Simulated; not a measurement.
## 2H-TiI2 under honeycomb AsSb, AA: dipole of the cell against applied field, fitted and tested on a withheld row

System: 2H-TiI2 under honeycomb AsSb, AA, 2 I, 1 Ti, 1 Sb and 1 As in the cell. Cell as run: a = 3.759, b = 3.759, c = 26.526 Å, angles 90.0, 90.0, 120.0°, 5 atoms. From the study “Stack of 2H-TiI2 under honeycomb AsSb, unshifted in a perpendicular field”.

Method: plane-wave DFT, PBE-D4, built-in PAW; response to a field along the normal, atoms held. The program's warnings: xc potential rough in thin density. Semilocal functionals give gaps that are too small, and excitons are not included. The field series itself is without spin-orbit coupling.

The table, with one value held back:

| applied field (V/Å) | dipole of the cell (e·Å) |
| --- | --- |
| -0.2 | -0.1735 |
| -0.1 | -0.1029 |
| 0 | -0.0329 |
| 0.1 | 0.0367 |
| 0.2 | 0.1060 |
| 0.35 | ? |

What dipole of the cell should the row at applied field = 0.35 V/Å hold? Fit a suitable law to the other rows.

**Law.** In a weak field the induced dipole is proportional to the field, so the points should lie on a straight line whose intercept is the permanent dipole. In symbols, p = c0 + c1 F, with dipole of the cell in e·Å.

**Fit.** Least squares on 5 rows: the means are -5.5511e-18 for F and -0.03332 for the value; the sums about the means are Sxx = 0.1 and Sxy = 0.06986. So c1 = Sxy/Sxx = 0.6986 and c0 = -0.03332 − c1 × (-5.5511e-18) = -0.03332.

| applied field (V/Å) | computed | fit | computed − fit |
| --- | --- | --- | --- |
| -0.2 | -0.1735 | -0.17304 | -0.00046 |
| -0.1 | -0.1029 | -0.10318 | 0.00028 |
| 0 | -0.0329 | -0.03332 | 0.00042 |
| 0.1 | 0.0367 | 0.03654 | 0.00016 |
| 0.2 | 0.1060 | 0.10640 | -0.00040 |

The slope, 0.699 e Å²/V, is the response of the cell; times 14.40 eV Å it is a polarisability volume α of 10.1 Å³. Over the cell's area of 12.24 Å², 4πα/A = 10.3 Å, which in a slab model is d (1 − 1/ε).

**Prediction.** At applied field = 0.35 V/Å the law predicts 0.21119 e·Å. The computed value is 0.2098 e·Å, 0.00139 below the prediction (0.7 % of it). The row lies beyond the fitted rows, so this is an extrapolation. The miss is 3.8 times the rms residual of the fit, 0.00036.

Measured cost of this study's runs, whether or not they are used above (PBE-D4, TiSbAsI2, 5 atoms, k-mesh 12×12×1, cutoff 420 eV), all on 4 threads of Intel Xeon Platinum 8175M at 2.50GHz (Skylake/Cascade Lake), shared host:

| run | runs | wall time |
| --- | --- | --- |
| SCF, bands and DOS | 2 | 41 to 46 s each |
| SCF and bands | 4 | 25 to 28 s each |

[Hosts, paths, dates, database ids (printed as entryN), source tags and the programs' standing remarks are cut or masked in the printed files.]

[Maps of the electrostatic potential energy from the program leave out the sawtooth potential of an applied field or a dipole correction, so their vacuum need not be flat; planar profiles and work functions include it.]
